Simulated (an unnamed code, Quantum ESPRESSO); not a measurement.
# Thickness dependence of 2H-MoSe2, part 7 of 8

Wanted: polarisability and band edges of 2H-MoSe2, layer by layer.

Quantum ESPRESSO 7.5; plane-wave DFT, PBEsol, GBRV ultrasoft pseudopotentials; geometry by the unnamed code with PAW datasets.

So far. Step 13 (Potential by pp.x, 2 layers): The slope in the vacuum is 0.100 eV/Å for an applied 0.10 V/Å, as it should be. Step 14 (Band structure, 2 layers: no field): Along this path the valence top lies at Γ and the conduction bottom between K and Γ.

## 19. Ground state, 3 layers: field 0.1 V/Å

File n3.f1.in:

```
&control
  prefix = 'n3.f1'
  outdir = './out'
  pseudo_dir = './pseudo'
  calculation = 'scf'
  tprnfor = .true.
  tefield = .true.
  dipfield = .true.
/
&system
  ibrav = 0
  nat = 9
  ntyp = 2
  ecutwfc = 40
  ecutrho = 200
  occupations = 'smearing'
  smearing = 'fd'
  degauss = 0.004
  edir = 3
  emaxpos = 0.97
  eopreg = 0.04
  eamp = 0.00194469
  nbnd = 43
/
&electrons
  conv_thr = 1e-09
  mixing_beta = 0.4
  electron_maxstep = 120
  mixing_mode = 'plain'
  startingpot = 'file'
/
ATOMIC_SPECIES
  Se  78.9710  se_pbesol_v1.uspp.F.UPF
  Mo  95.9500  mo_pbesol_v1.uspp.F.UPF
CELL_PARAMETERS angstrom
  3.27877846639045 -0.00000000000000 -0.00000000000000
  -1.63938923319523 2.83950544527551 -0.00000000000000
  -0.00000000000000 -0.00000000000000 34.19319102070000
ATOMIC_POSITIONS crystal
  Se  0.333333333333 0.666666666667 0.264584212709
  Mo  0.000000000000 -0.000000000000 0.313575451266
  Se  0.333333333333 0.666666666667 0.362556581819
  Se  0.000000000000 -0.000000000000 0.451114068220
  Mo  0.333333333333 0.666666666667 0.500057752591
  Se  -0.000000000000 -0.000000000000 0.549001590633
  Se  0.333333333333 0.666666666667 0.637385036071
  Mo  -0.000000000000 -0.000000000000 0.686366795054
  Se  0.333333333333 0.666666666667 0.735358511637
K_POINTS automatic
  12 12 1 0 0 0
```

On the command line:

```sh
> cp -r out/n3.f0.save out/n3.f1.save
> OMP_NUM_THREADS=1 mpirun -n 4 pw.x -nk 4 -in n3.f1.in > n3.f1.out
```

The program printed:

```text
[banner, memory and clock lines left out]
Program PWSCF v.7.5 starts
[...]
number of electrons       =        78.00
     number of Kohn-Sham states=           43
     kinetic-energy cutoff     =      40.0000  Ry
     charge density cutoff     =     200.0000  Ry
[...]
number of k points=    74  Fermi-Dirac smearing, width (Ry)=  0.0040
[...]
Dense  grid:   102255 G-vectors     FFT dimensions: (  27,  27, 300)
[...]
The initial density is read from file :
[...]
negative rho (up, down):  3.558E-03 0.000E+00
[...]
Starting wfcs are   63 randomized atomic wfcs
[...]
negative rho (up, down):  3.553E-03 0.000E+00
[...]
estimated scf accuracy    <       0.05617993 Ry
[...]
negative rho (up, down):  3.670E-03 0.000E+00
[...]
estimated scf accuracy    <     263.21668074 Ry
[...]
negative rho (up, down):  3.593E-03 0.000E+00
[...]
estimated scf accuracy    <       0.07847501 Ry
[...]
negative rho (up, down):  3.567E-03 0.000E+00
[...]
estimated scf accuracy    <       0.01481297 Ry
[...]
negative rho (up, down):  3.555E-03 0.000E+00
[...]
estimated scf accuracy    <       0.01556706 Ry
[...]
negative rho (up, down):  3.549E-03 0.000E+00
[...]
estimated scf accuracy    <       0.01659501 Ry
[...]
negative rho (up, down):  3.545E-03 0.000E+00
[...]
estimated scf accuracy    <       0.01572305 Ry
[...]
negative rho (up, down):  3.544E-03 0.000E+00
[...]
estimated scf accuracy    <       0.01377363 Ry
[...]
negative rho (up, down):  3.544E-03 0.000E+00
[...]
estimated scf accuracy    <       0.01221973 Ry
[...]
negative rho (up, down):  3.544E-03 0.000E+00
[...]
estimated scf accuracy    <       0.01087808 Ry
[...]
negative rho (up, down):  3.559E-03 0.000E+00
[...]
estimated scf accuracy    <       0.01007995 Ry
[...]
negative rho (up, down):  3.557E-03 0.000E+00
[...]
estimated scf accuracy    <       0.00047613 Ry
[...]
negative rho (up, down):  3.559E-03 0.000E+00
[...]
estimated scf accuracy    <       0.00020259 Ry
[...]
negative rho (up, down):  3.559E-03 0.000E+00
[...]
estimated scf accuracy    <       0.00063692 Ry
[...]
negative rho (up, down):  3.558E-03 0.000E+00
[...]
estimated scf accuracy    <       0.00008692 Ry
[...]
negative rho (up, down):  3.558E-03 0.000E+00
[...]
estimated scf accuracy    <       0.00002333 Ry
[...]
negative rho (up, down):  3.557E-03 0.000E+00
[...]
estimated scf accuracy    <       0.00000354 Ry
[...]
negative rho (up, down):  3.557E-03 0.000E+00
[...]
estimated scf accuracy    <       0.00000198 Ry
[...]
negative rho (up, down):  3.557E-03 0.000E+00
[...]
estimated scf accuracy    <       0.00000061 Ry
[...]
negative rho (up, down):  3.557E-03 0.000E+00
[...]
estimated scf accuracy    <       0.00000016 Ry
[...]
negative rho (up, down):  3.557E-03 0.000E+00
[...]
estimated scf accuracy    <       0.00000003 Ry
[...]
negative rho (up, down):  3.557E-03 0.000E+00
[...]
estimated scf accuracy    <          8.7E-09 Ry
[...]
negative rho (up, down):  3.557E-03 0.000E+00
[...]
estimated scf accuracy    <          3.7E-09 Ry
[...]
negative rho (up, down):  3.557E-03 0.000E+00
[...]
estimated scf accuracy    <          2.8E-09 Ry
[...]
negative rho (up, down):  3.557E-03 0.000E+00
[...]
Computed dipole along edir(3) :
        Dipole                0.1648 Ry au,          0.4188 Debye
        Dipole field          0.0010 Ry au,
        E field amplitude [Ha a.u.]:  1.9447E-03
        Potential amp.        0.1217 Ry
        Total length         62.0311 bohr
[...]
the Fermi energy is     4.2363 ev
!    total energy              =    -678.31373007 Ry
     estimated scf accuracy    <          6.7E-10 Ry
     smearing contrib. (-TS)   =      -0.00000105 Ry
     internal energy E=F+TS    =    -678.31372902 Ry
[...]
one-electron contribution =   -5436.63244587 Ry
     hartree contribution      =    2732.78615335 Ry
     xc contribution           =    -234.36853750 Ry
     ewald contribution        =    2259.90158303 Ry
     electric field correction =      -0.00048204 Ry
     convergence has been achieved in  25 iterations
     negative rho (up, down):  3.557E-03 0.000E+00
[...]
Total force =     0.026287     Total SCF correction =     0.000181
[...]
```

Read from the output:

```
free energy                          : -9228.9285 eV
Fermi energy                         : 4.236 eV
dipole along the normal              : 0.08719 e·Å
valence top, on the run's zero       : 3.835 eV
conduction bottom, on the run's zero : 4.740 eV
gap by band count                    : 0.9055 eV
```

## 20. Potential by pp.x, 3 layers

File n3.f1.pot.in:

```
&inputpp
  prefix = 'n3.f1'
  outdir = './out'
  filplot = 'n3.f1.pot.dat'
  plot_num = 11
/
```

On the command line:

```sh
> OMP_NUM_THREADS=1 mpirun -n 4 pp.x -in n3.f1.pot.in > n3.f1.pot.out
```

Read from the output:

- slope of the potential above: 0.1000 eV/Å
- upper vacuum line continued to the top atoms, over the valence top: 4.962 eV
- slope of the potential below: 0.09996 eV/Å
- lower vacuum line continued to the bottom atoms, over the valence top: 5.047 eV

The slope in the vacuum is 0.100 eV/Å for an applied 0.10 V/Å, as it should be.

(Part 7 of 8 ends here.)

[Logs are printed without paths, hosts, clocks, repeated set-up lines and the standing remarks that a program may print on its own settings, such as how far it seeks lower states.]

[Hosts, paths, dates, database ids (printed as entryN), source tags and the programs' standing remarks are cut or masked in the printed files.]

[Maps of the electrostatic potential energy from the unnamed code leave out the sawtooth potential of an applied field or a dipole correction, so their vacuum need not be flat; planar profiles and work functions include it.]
